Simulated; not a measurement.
Records of electronic-structure calculations.

```json
{"subject": "KZnIF2 (built on the sites of a database entry of KZnF3): relaxing the cell for a phonon run", "lattice_ang": [[4.382, 0.0, -0.0], [0.0, 5.3226, 0.0], [-0.0, 0.0, 4.382]], "atoms": [["K", 1.0, 0.0, 0.0], ["Zn", 0.5, 0.5, 0.5], ["F", 0.5, 0.5, 0.0], ["F", 0.0, 0.5, 0.5], ["I", 0.5, 0.0, 0.5]], "method": "DFT PBEsol, scalar-relativistic, plane waves, PAW", "program": "unnamed code", "settings_of_one_run": "cutoff 420 eV, 6×4×6 k-mesh, fixed occupations", "cost": "4 runs, 18 s in all on 8 threads of Arm Neoverse V2, shared host (the runs of this entry)", "notes": "The structure was built from a prototype and need not be the compound’s stable phase. Spin-orbit coupling is left out, which can matter for the heavy elements here. The starting cell was built on a prototype and not taken from a measurement, so the phase need not exist.", "results": {"space_group_after_relaxation_within_0p01_a": "P4/mmm", "lattice_constant_a": "4.382 Å", "lattice_constant_b": "4.382 Å", "lattice_constant_c": "5.323 Å", "volume_per_atom": "20.4 Å³", "gap_on_the_k_mesh": "1.68 eV"}}
```

[Logs are printed without paths, hosts, clocks, repeated set-up lines and the standing remarks that a program may print on its own settings, such as how far it seeks lower states.]

[Hosts, paths, dates, database ids (printed as entryN), source tags and the programs' standing remarks are cut or masked in the printed files.]
